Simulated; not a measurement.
**The 1T-VSe2 monolayer between two gates**

How does the 1T-VSe2 monolayer take up charge from its gate?

Program: an electronic-structure code. Level of theory: plane-wave DFT, PBE-D3(BJ), built-in PAW. Results are calculated unless marked as measured.

**1. The structure**

The cell holds 3 atoms: 2 Se and 1 V. Its edges and angles: a = 3.330 Å, b = 3.330 Å, c = 37.992 Å, α = 90.0°, β = 90.0°, γ = 120.0°. Vacuum lies along c.

**2. Relaxation**

The starting cell is a guess, so the in-plane lattice and the atoms are relaxed first, with the slab cut off from its images along the normal.

Contents of input.yaml:

```yaml
crystal:
  lattice:
    - [3.33, 0.0, 0.0]
    - [-1.665, 2.8838645946, 0.0]
    - [0.0, 0.0, 37.9917668892]
  atoms:
    - { symbol: Se, position: [0.6666666667, 0.3333333333, 0.4540457423] }
    - { symbol: V, position: [0.0, 0.0, 0.5], spin: 1.0 }
    - { symbol: Se, position: [0.3333333333, 0.6666666667, 0.5459542577] }
  periodic: [true, true, false]
magnetization:
  spin_polarized: true
kpoints:
  mp_grid: { grid: [12, 12, 1] }
hamiltonian:
  xc: pbe
  dispersion: d3bj
scf:
  occupations: { method: fermi_dirac, width: 0.05 }
  convergence: { dr2_threshold: 1.0e-09 }
relax:
  f_tol: 0.004
  max_steps: 90
  cell: {}
output:
  write_potential: true
  write_density: true
  volumetric_format: npy
```

The run is started by

```sh
> dft run input.yaml --threads 4 --pin off --max-ram 12288MiB --backend cpu --events-out ev --progress --plain --runs-dir out
```

Numbers of over 12 decimals in the logs are rounded to 6 here.

What it wrote:

```text
Warning: relax.cell: scf.convergence.dr2_threshold = 1e-9 eV is looser than the 1.64810014217e-10 eV advised for a relaxation that steers and ends on the stress (1e-10 eV for each atom of the cell: 3, times the square of relax.cell.stress_2d_tol = 0.05 N/m over 13.5 Å (the atoms' height at the walk's start and 5 Å past either face), 3.706e-2 GPa, over a crystal's default 0.05). What an SCF threshold leaves in a stress goes as its square root, and in the free energy as the threshold itself, and one threshold admits the most on a small cell: [figures from the program's tests cut] Set scf.convergence.dr2_threshold to 1.64810014217e-10 eV or tighter. [rest of the remark cut]
Engine: dft, aarch64-unknown-linux-gnu
Pseudopotentials: kind: paw
Pseudopotential: Se, paw, valence charge 16, recommended cutoff 420 eV (normal), Se.paw
Pseudopotential: V, paw, valence charge 13, recommended cutoff 420 eV (normal), V.paw
Functional definition: PBE
  parameter kappa = 0.804
  parameter beta = 0.066725
  exchange = pbe_x(kappa = kappa, mu = beta*pi^2/3)
  correlation = pbe_c(beta = beta)
Crystal: 3 atoms, lattice volume = 364.845 Å³
Basis set: ecut = 420 eV, 7267 PW (Γ), exchange–correlation on 48×48×512 points (8 copies of the dense FFT grid, shifted against one another)
Bands: 28, of which v1, the nominal top of the filled ones, is band 23 counted from 1 (22 counted from 0)
Symmetry: 12 space group operations
Space group: P-3m1 (ITA 164), of the structure as read, at distance tolerance 7.1e-5 Å
Magnetic group: BNS 164.85 (UNI 1315), of the structure as read, at distance tolerance 7.1e-5 Å
k-points: 19 of 144
Non-local potential: Se, projectors of the file, l = 0: 2, l = 1: 2, l = 2: 3, l = 3: 1
Non-local potential: V, projectors of the file, l = 0: 3, l = 1: 2, l = 2: 3, l = 3: 1
PAW form: soft (Blöchl's): semilocal exchange-correlation on the pseudo side does not see the compensation charge
PAW one-centre angular grid: Se, 590 points (default); XC on 64 Gauss nodes
PAW one-centre angular grid: V, 590 points (default); XC on 64 Gauss nodes
Initial density: superposition of atomic densities (neutral atoms: chi_scale 0, normalization atom)
Starting moments: Σ|m| = 1 μB on 1 of 3 sites
Initial wavefunctions: pseudopotential atomic-orbital guess
Functional: x = pbe(κ = 0.804, μ = 0.219515), c = pbe(β = 0.066725)
SCF iter   1: F=—  HF=-13853.821015 eV  |F-HF|=—  |Δ(HF+E_count)|=         —  Δρ=1.05e-2 (↑1.05e-2 ↓7.71e-3)  dr2=1.43e0  dr2_m=3.01e-2  M=0.716 μB ∫|m|=0.998 μB  β_m=0.30  ethr=3.10e-3  ⟨swp⟩=14.4  Hψ=6683  notcnv=0
Mixer restart at iter 1: flushing history
preconditioner: auto → LDOS  [metal: Δε(μ)=0.077 eV  Ē_g=7.665 eV  σ=0.050 eV  W_gap=0.34  n_scr=22 (ndim 8)  ℏωp=8.0 eV  f_vac=0.801  D(μ)=1.22/eV (n_scr^D=8)]
spin=Collinear: LDOS preconditioning applied to the charge; magnetization (m = ρ↑ − ρ↓) channel mixes plain (no charge-response kernel on spin).
SCF iter   2: F=—  HF=-13853.358677 eV  |F-HF|=—  |Δ(HF+E_count)|=   4.62e-1  Δρ=5.49e-3 (↑5.49e-3 ↓4.49e-3)  dr2=3.26e-1  dr2_m=1.22e-2  M=0.723 μB ∫|m|=1.018 μB  β_m=0.40  ethr=3.10e-3  ⟨swp⟩=3.1  Hψ=1987  notcnv=0  defer=6
SCF iter   3: F=—  HF=-13853.275827 eV  |F-HF|=—  |Δ(HF+E_count)|=   8.29e-2  Δρ=2.01e-3 (↑1.95e-3 ↓2.01e-3)  dr2=3.52e-2  dr2_m=2.72e-3  M=0.725 μB ∫|m|=1.029 μB  β_m=0.54  ethr=7.25e-4  ⟨swp⟩=3.4  Hψ=1800  notcnv=0  defer=6
SCF iter   4: F=—  HF=-13853.292736 eV  |F-HF|=—  |Δ(HF+E_count)|=         —  Δρ=5.54e-4 (↑3.70e-4 ↓5.54e-4)  dr2=1.20e-3  dr2_m=2.12e-4  M=0.725 μB ∫|m|=1.033 μB  β_m=0.54  ethr=7.82e-5  ⟨swp⟩=3.3  Hψ=2048  notcnv=0  defer=6
SCF iter   5: F=—  HF=-13853.295037 eV  |F-HF|=—  |Δ(HF+E_count)|=   2.30e-3  Δρ=2.68e-4 (↑2.01e-4 ↓2.68e-4)  dr2=1.31e-4  dr2_m=8.28e-5  M=0.730 μB ∫|m|=1.043 μB  β_m=0.76  ethr=2.67e-6  ⟨swp⟩=3.1  Hψ=2126  notcnv=0  defer=6
SCF iter   6: F=—  HF=-13853.295775 eV  |F-HF|=—  |Δ(HF+E_count)|=   7.38e-4  Δρ=1.18e-4 (↑1.17e-4 ↓1.18e-4)  dr2=2.99e-6  dr2_m=4.43e-5  M=0.737 μB ∫|m|=1.057 μB  β_m=0.88  ethr=2.92e-7  ⟨swp⟩=2.9  Hψ=2373  notcnv=0  defer=6
SCF iter   7: F=—  HF=-13853.295798 eV  |F-HF|=—  |Δ(HF+E_count)|=         —  Δρ=4.97e-5 (↑4.97e-5 ↓4.34e-5)  dr2=6.77e-6  dr2_m=5.67e-6  M=0.741 μB ∫|m|=1.066 μB  β_m=0.88  ethr=6.64e-9  ⟨swp⟩=4.0  Hψ=2608  notcnv=0  defer=5
SCF iter   8: F=—  HF=-13853.295795 eV  |F-HF|=—  |Δ(HF+E_count)|=   3.39e-6  Δρ=1.63e-5 (↑1.63e-5 ↓1.14e-5)  dr2=5.62e-7  dr2_m=5.34e-7  M=0.742 μB ∫|m|=1.069 μB  β_m=0.91  ethr=6.64e-9  ⟨swp⟩=2.9  Hψ=2175  notcnv=0  defer=5
SCF iter   9: F=—  HF=-13853.295795 eV  |F-HF|=—  |Δ(HF+E_count)|=   1.14e-7  Δρ=3.78e-6 (↑3.78e-6 ↓3.61e-6)  dr2=1.59e-7  dr2_m=1.71e-8  M=0.742 μB ∫|m|=1.070 μB  β_m=0.78  ethr=1.25e-9  ⟨swp⟩=3.0  Hψ=2293  notcnv=0  defer=5
SCF iter  10: F=—  HF=-13853.295795 eV  |F-HF|=—  |Δ(HF+E_count)|=   2.24e-7  Δρ=1.05e-6 (↑7.30e-7 ↓1.05e-6)  dr2=1.30e-8  dr2_m=1.30e-9  M=0.742 μB ∫|m|=1.070 μB  β_m=0.89  ethr=3.54e-10  ⟨swp⟩=3.0  Hψ=2255  notcnv=0  defer=5
SCF iter  11: F=—  HF=-13853.295795 eV  |F-HF|=—  |Δ(HF+E_count)|=   2.47e-8  Δρ=7.39e-7 (↑7.39e-7 ↓3.81e-7)  dr2=1.00e-9  dr2_m=8.53e-10  M=0.742 μB ∫|m|=1.070 μB  β_m=0.92  ethr=2.89e-11  ⟨swp⟩=3.2  Hψ=1903  notcnv=0  defer=5
SCF iter  12: F=—  HF=-13853.295795 eV  |F-HF|=—  |Δ(HF+E_count)|=   9.77e-9  Δρ=9.21e-8 (↑9.21e-8 ↓8.04e-8)  dr2=1.54e-10  dr2_m=8.15e-12  M=0.742 μB ∫|m|=1.070 μB  β_m=0.90  ethr=2.23e-12  ⟨swp⟩=3.3  Hψ=2296  notcnv=0  defer=5
SCF iter  13: F=-13853.295795 eV  HF=-13853.295795 eV  |F-HF|=4.18e-11  |Δ(HF+E_count)|=   1.05e-9  Δρ=5.72e-8 (↑5.72e-8 ↓5.16e-8)  dr2=6.00e-11  dr2_m=1.38e-12  M=0.742 μB ∫|m|=1.070 μB  ethr=1.00e-12  ⟨swp⟩=7.0  Hψ=5906  notcnv=0
SCF 1 converged in 13 iterations: F = -13853.295795 eV  dr2 = 6.00e-11
  greatest PAW one-centre occupation: 1.000 electrons in one spin orbital (limit 2), on the Se atom at site 2 (counted from 0), in its partial waves of l = 2
relax step   1: F+E_penalty+E_count = -13853.29579486 eV  Δ(F+E_penalty+E_count) = +0.000e0 eV  max|allowed force component| = 1.755e0 eV/Å  Δτ_max = 0.0000 Å  P = -4.284 N/m  Ω = 364.845 Å³  fix = [c, alpha, beta]  reactions: c -0.000 N/m  (13 SCF iters, accepted)
Crystal: 3 atoms, lattice volume = 362.711 Å³
Basis set: ecut = 420 eV, 7183 PW (Γ), exchange–correlation on 48×48×512 points (8 copies of the dense FFT grid, shifted against one another)
Initial density: handed on by an earlier stage of this run
Starting moments: Σ|m| = 1 μB on 1 of 3 sites; this step starts from the density that it was given
Initial wavefunctions: those handed on with the density
[...]
SCF iter   8: F=—  HF=-13853.626788 eV  |F-HF|=—  |Δ(HF+E_count)|=   2.36e-8  Δρ=1.38e-6 (↑7.18e-7 ↓1.38e-6)  dr2=1.39e-8  dr2_m=1.39e-9  M=0.550 μB ∫|m|=0.747 μB  β_m=0.72  ethr=3.64e-10  ⟨swp⟩=3.0  Hψ=2150  notcnv=0
SCF iter   9: F=—  HF=-13853.626788 eV  |F-HF|=—  |Δ(HF+E_count)|=   7.20e-9  Δρ=4.14e-7 (↑4.14e-7 ↓2.45e-7)  dr2=1.19e-9  dr2_m=1.22e-10  M=0.550 μB ∫|m|=0.747 μB  β_m=0.71  ethr=3.09e-11  ⟨swp⟩=3.7  Hψ=2439  notcnv=0
SCF iter  10: F=—  HF=-13853.626788 eV  |F-HF|=—  |Δ(HF+E_count)|=   1.88e-8  Δρ=9.71e-8 (↑9.71e-8 ↓6.41e-8)  dr2=1.04e-11  dr2_m=1.54e-11  M=0.550 μB ∫|m|=0.747 μB  β_m=0.82  ethr=2.66e-12  ⟨swp⟩=3.0  Hψ=1777  notcnv=0
SCF iter  11: F=-13853.626788 eV  HF=-13853.626788 eV  |F-HF|=3.91e-10  |Δ(HF+E_count)|=   4.17e-9  Δρ=2.50e-8 (↑2.50e-8 ↓1.51e-8)  dr2=1.09e-12  dr2_m=1.01e-12  M=0.550 μB ∫|m|=0.747 μB  ethr=1.00e-12  ⟨swp⟩=7.4  Hψ=6106  notcnv=0
SCF 3 converged in 11 iterations: F = -13853.626788 eV  dr2 = 1.09e-12
relax step   3: F+E_penalty+E_count = -13853.62678828 eV  Δ(F+E_penalty+E_count) = -1.183e-2 eV  max|allowed force component| = 6.565e-2 eV/Å  Δτ_max = 0.0372 Å  P = -0.517 N/m  Ω = 358.962 Å³  energy of the carried Pulay correction = +1.381e-4 eV  fix = [c, alpha, beta]  reactions: c -0.000 N/m  (11 SCF iters, accepted)
[...]
relax step   4: F+E_penalty+E_count = -13853.62817494 eV  Δ(F+E_penalty+E_count) = -1.387e-3 eV  max|allowed force component| = 1.893e-2 eV/Å  Δτ_max = 0.0002 Å  P = -0.197 N/m  Ω = 356.706 Å³  energy of the carried Pulay correction = +1.917e-4 eV  fix = [c, alpha, beta]  reactions: c -0.000 N/m  (10 SCF iters, accepted)
[...]
relax step   5: F+E_penalty+E_count = -13853.62845116 eV  Δ(F+E_penalty+E_count) = -2.762e-4 eV  max|allowed force component| = 6.723e-4 eV/Å  Δτ_max = 0.0010 Å  P = +0.001 N/m  Ω = 355.140 Å³  energy of the carried Pulay correction = +2.291e-4 eV  fix = [c, alpha, beta]  reactions: c +0.000 N/m  (10 SCF iters, accepted)
Initial wavefunctions: pseudopotential atomic-orbital guess (no wavefunctions were taken with the density)
iter 1 solved again at ethr=3.89e-7 eV; its pass at ethr=3.10e-3 eV (dr2=1.75e-4 eV) is discarded
SCF iter   1: F=—  HF=-13853.628185 eV  |F-HF|=—  |Δ(HF+E_count)|=         —  Δρ=6.56e-6 (↑6.56e-6 ↓6.43e-6)  dr2=2.84e-7  dr2_m=2.84e-9  M=0.422 μB ∫|m|=0.586 μB  β_m=0.65  ethr=3.89e-7  ⟨swp⟩=6.2  Hψ=10340  notcnv=0
preconditioner: auto → LDOS  [metal: Δε(μ)=0.050 eV  Ē_g=7.757 eV  σ=0.050 eV  W_gap=0.24  n_scr=18 (ndim 8)  ℏωp=8.1 eV  f_vac=0.813  D(μ)=2.31/eV (n_scr^D=12)]
spin=Collinear: LDOS preconditioning applied to the charge; magnetization (m = ρ↑ − ρ↓) channel mixes plain (no charge-response kernel on spin).
SCF iter   2: F=—  HF=-13853.628190 eV  |F-HF|=—  |Δ(HF+E_count)|=   4.55e-6  Δρ=4.17e-6 (↑4.17e-6 ↓3.08e-6)  dr2=1.23e-7  dr2_m=2.19e-9  M=0.422 μB ∫|m|=0.586 μB  β_m=0.49  ethr=6.30e-10  ⟨swp⟩=3.9  Hψ=2618  notcnv=0
SCF iter   3: F=—  HF=-13853.628190 eV  |F-HF|=—  |Δ(HF+E_count)|=   1.75e-8  Δρ=1.75e-6 (↑1.75e-6 ↓1.43e-6)  dr2=2.50e-8  dr2_m=3.05e-10  M=0.422 μB ∫|m|=0.586 μB  β_m=0.58  ethr=2.74e-10  ⟨swp⟩=3.5  Hψ=2264  notcnv=0
SCF iter   4: F=—  HF=-13853.628190 eV  |F-HF|=—  |Δ(HF+E_count)|=   8.33e-8  Δρ=2.91e-7 (↑2.91e-7 ↓2.53e-7)  dr2=3.20e-10  dr2_m=2.51e-11  M=0.422 μB ∫|m|=0.586 μB  β_m=0.61  ethr=5.56e-11  ⟨swp⟩=2.1  Hψ=1366  notcnv=0
SCF iter   5: F=-13853.628190 eV  HF=-13853.628190 eV  |F-HF|=1.24e-8  |Δ(HF+E_count)|=   3.79e-8  Δρ=1.52e-7 (↑1.52e-7 ↓9.94e-8)  dr2=1.69e-10  dr2_m=5.66e-12  M=0.422 μB ∫|m|=0.586 μB  ethr=1.00e-12  ⟨swp⟩=11.7  Hψ=7774  notcnv=0
SCF 6 converged in 5 iterations: F = -13853.628190 eV  dr2 = 1.69e-10
relax step   6: F+E_penalty+E_count = -13853.62818969 eV  Δ(F+E_penalty+E_count) = +2.615e-4 eV  max|allowed force component| = 7.932e-4 eV/Å  Δτ_max = 0.0000 Å  P = +0.004 N/m  Ω = 355.140 Å³  fix = [c, alpha, beta]  reactions: c +0.000 N/m  stress off target by 4.24e-3 N/m on what of the cell is left free  SCF on the basis re-selected at this cell (its energy is not comparable with the rows above)  (5 SCF iters)
basis re-selected at this cell: Δ(F+E_penalty+E_count) = +2.615e-4 eV, ΔP = +0.003 N/m vs the last step (what re-selecting the basis moved, of the pressure what is left beyond the Pulay correction that the steps carried, after the strain that the cell walked since its last selection, with what the two solves' SCF thresholds leave and, on support functions, any second-order correction that the steps lacked; it is no m [...]
WARN: The output density's exchange-correlation potential varies sharply where the density is thin. Do not read a vacuum level from v_tot or v_xc, or from such a field of the output density. On a cell that repeats whose density bears no net charge and no dipole along the vacuum's axis use v_es (v_loc + v_h of the components); under efield.dipole_correction with no amplitude use v_es + v_field, which holds any externa [...]
SCF converged after 5 iterations
Magnetization: 0.4224 μB (22.7112 up, 22.2888 down)
Absolute magnetization: 0.5830 μB (∫|ρ↑−ρ↓|, with the PAW one-centre terms)
Spin contamination: 0.0114 ħ² per cell (⟨S²⟩ above its minimum at these occupations)
Per-site moments (μB) at R_I (Å): [(-0.026482, 1.020693), (0.413638, 1.020693), (-0.026482, 1.020693)]
Free energy (F): -13853.628190 eV
Harris-Foulkes:  -13853.628190 eV  (|F-HF|=1.24e-8)
Internal energy: -13853.610064 eV  (E = F + TS)
E sigma→0 (E₀):  -13853.619127 eV
Entropy (-TS):   -0.018126 eV (-6.042 meV/atom)
Fermi energy:    -4.942543 eV
--- Per-component energies (eV) ---
  E_band       = -1625.900783
  E_kinetic    = 573.839756
  E_local      = -159715.129107  (includes V_loc(G=0)·N_el)
  E_nonlocal   = -1236.935230
  E_hartree    = 79437.265593
  E_xc         = -339.457160
  E_vxc        = -362.495104  (∫ρ·V_xc dr)
  E_paw        = -4935.247995  (= ΣΔE_a)
  E_vpaw       = 240.286784  (= ΣTr[D̂ρ^β])
  E_aug_tail   = -0.000892  (compensation charges beyond the density's cutoff)
  E_ewald      = 72363.036590
  E_disp       = -0.981619  (pairwise vdW)
  E_smearing   = -0.018126  (= −TS)
  E_closure    = -0.000000  (closes the sum)
  Σ components = -13853.628190   (vs F -13853.628190, Δ=0.00e0)
--- Forces (eV/Å), atoms counted from 1 ---
  atom   1  Se    -0.00000000     0.00000000    -0.00079322
  atom   2  V      0.00000000     0.00000000     0.00000000
  atom   3  Se     0.00000000    -0.00000000     0.00079322
  max |Σ_I F_I| component: 0.00e0 eV/Å
--- 2D stress c σ (N/m, compression-positive) ---
        0.004242      -0.000000      -0.000000
       -0.000000       0.004242       0.000000
       -0.000000       0.000000       0.000000
  P = ½ c Tr σ = 0.0042 N/m
--- Band table (eV; the first three rows and the last of 38) ---
  k-point 0 ↑: bands = [... 19 lower, -7.1684, -5.2039, -5.2010, -5.2010, -3.8769, -3.8769, -1.5330, -1.5330, ... 1 higher]
  k-point 1 ↑: bands = [... 19 lower, -6.7255, -5.5775, -5.3822, -5.2197, -4.0616, -3.7864, -2.0329, -1.6372, ... 1 higher]
  k-point 2 ↑: bands = [... 19 lower, -6.8169, -6.3973, -5.7124, -5.3052, -4.1608, -3.7146, -2.7514, -1.8227, ... 1 higher]
  k-point 18 ↓: bands = [... 19 lower, -8.3872, -7.6779, -7.6779, -3.8694, -3.8694, -3.7588, -2.3307, -2.3307, ... 1 higher]
  the weakly bound empty levels are not read free of the cell's end (no_gap_told)
--- Relaxed structure (5 steps of the walk, 5 accepted, 1 SCFs on fresh bases) ---
  F+E_penalty+E_count = -13853.62818969 eV   max|allowed force component| = 7.932e-4 eV/Å   (the final SCF, on the basis selected at the relaxed cell)
  cell:  # Å, volume = 355.1403 Å³
    - [3.285413, 0.0, 0]
    - [-1.642706, 2.845251, 0]
    - [0, 0, 37.9917668892]
  atoms:
    - { symbol: Se, position: [0.666667, 0.333333, 0.458177] }
    - { symbol: V, position: [0, 0, 0.5] }
    - { symbol: Se, position: [0.333333, 0.666667, 0.541823] }
```

Wall time 40 s (4 threads of Arm Neoverse V1, shared host); peak memory 0.9 GiB; 2.6 min of CPU time.

Step by step:

```csv
step,energy less that of the first step (eV),largest force component (eV/Å),volume (Å³)
1,0.0000,1.7549,364.85
2,-0.3192,0.3328,362.71
3,-0.3310,0.0657,358.96
4,-0.3324,0.0189,356.71
5,-0.3327,0.0007,355.14
6*,-0.3324,0.0008,355.14
```

Relaxation steps marked * repeat the geometry before them on a plane-wave basis chosen anew for their cell, so energy and pressure can jump there.

The run keeps the 12 symmetry operations that it works with, so distortions that break them were not tested.

```csv
cell as run,before,after,change
a (Å),3.330,3.285,-1.3 %
b (Å),3.330,3.285,-1.3 %
```

The atoms that moved most (Å, along periodic axes as changes of fractional coordinates times the final cell, across vacuum about the mean position):

```csv
atom,dx,dy,dz,length
Se1,0.000,0.000,0.157,0.157
Se3,0.000,0.000,-0.157,0.157
```

Final coordinates:

```cif
data_structure
_symmetry_space_group_name_H-M 'P 1'
_symmetry_Int_Tables_number 1
_cell_length_a 3.2854
_cell_length_b 3.2854
_cell_length_c 37.9918
_cell_angle_alpha 90.000
_cell_angle_beta 90.000
_cell_angle_gamma 120.000
_cell_volume 355.14
loop_
_atom_site_label
_atom_site_type_symbol
_atom_site_fract_x
_atom_site_fract_y
_atom_site_fract_z
_atom_site_occupancy
Se1 Se 0.66667 0.33333 0.45818 1
V2 V 0.00000 0.00000 0.50000 1
Se3 Se 0.33333 0.66667 0.54182 1
```

Numbers from this step:

| Property | Result |
| --- | --- |
| energy at zero smearing | -13853.6191 eV |
| total moment | 0.4224 μB |
| site moments | -0.02648, 0.4136, -0.02648 μB |

Site moment by atom:

```csv
atom,site moment (μB)
Se1,-0.026
V2,0.414
Se3,-0.026
```

The lattice constant a goes from 3.330 to 3.285 Å.

(Continued in part 2 of 3.)

[Logs are printed without paths, hosts, clocks, repeated set-up lines and the standing remarks that a program may print on its own settings, such as how far it seeks lower states.]

[Hosts, paths, dates, database ids (printed as entryN), source tags and the programs' standing remarks are cut or masked in the printed files.]

[Maps of the electrostatic potential energy from the program leave out the sawtooth potential of an applied field or a dipole correction, so their vacuum need not be flat; planar profiles and work functions include it.]
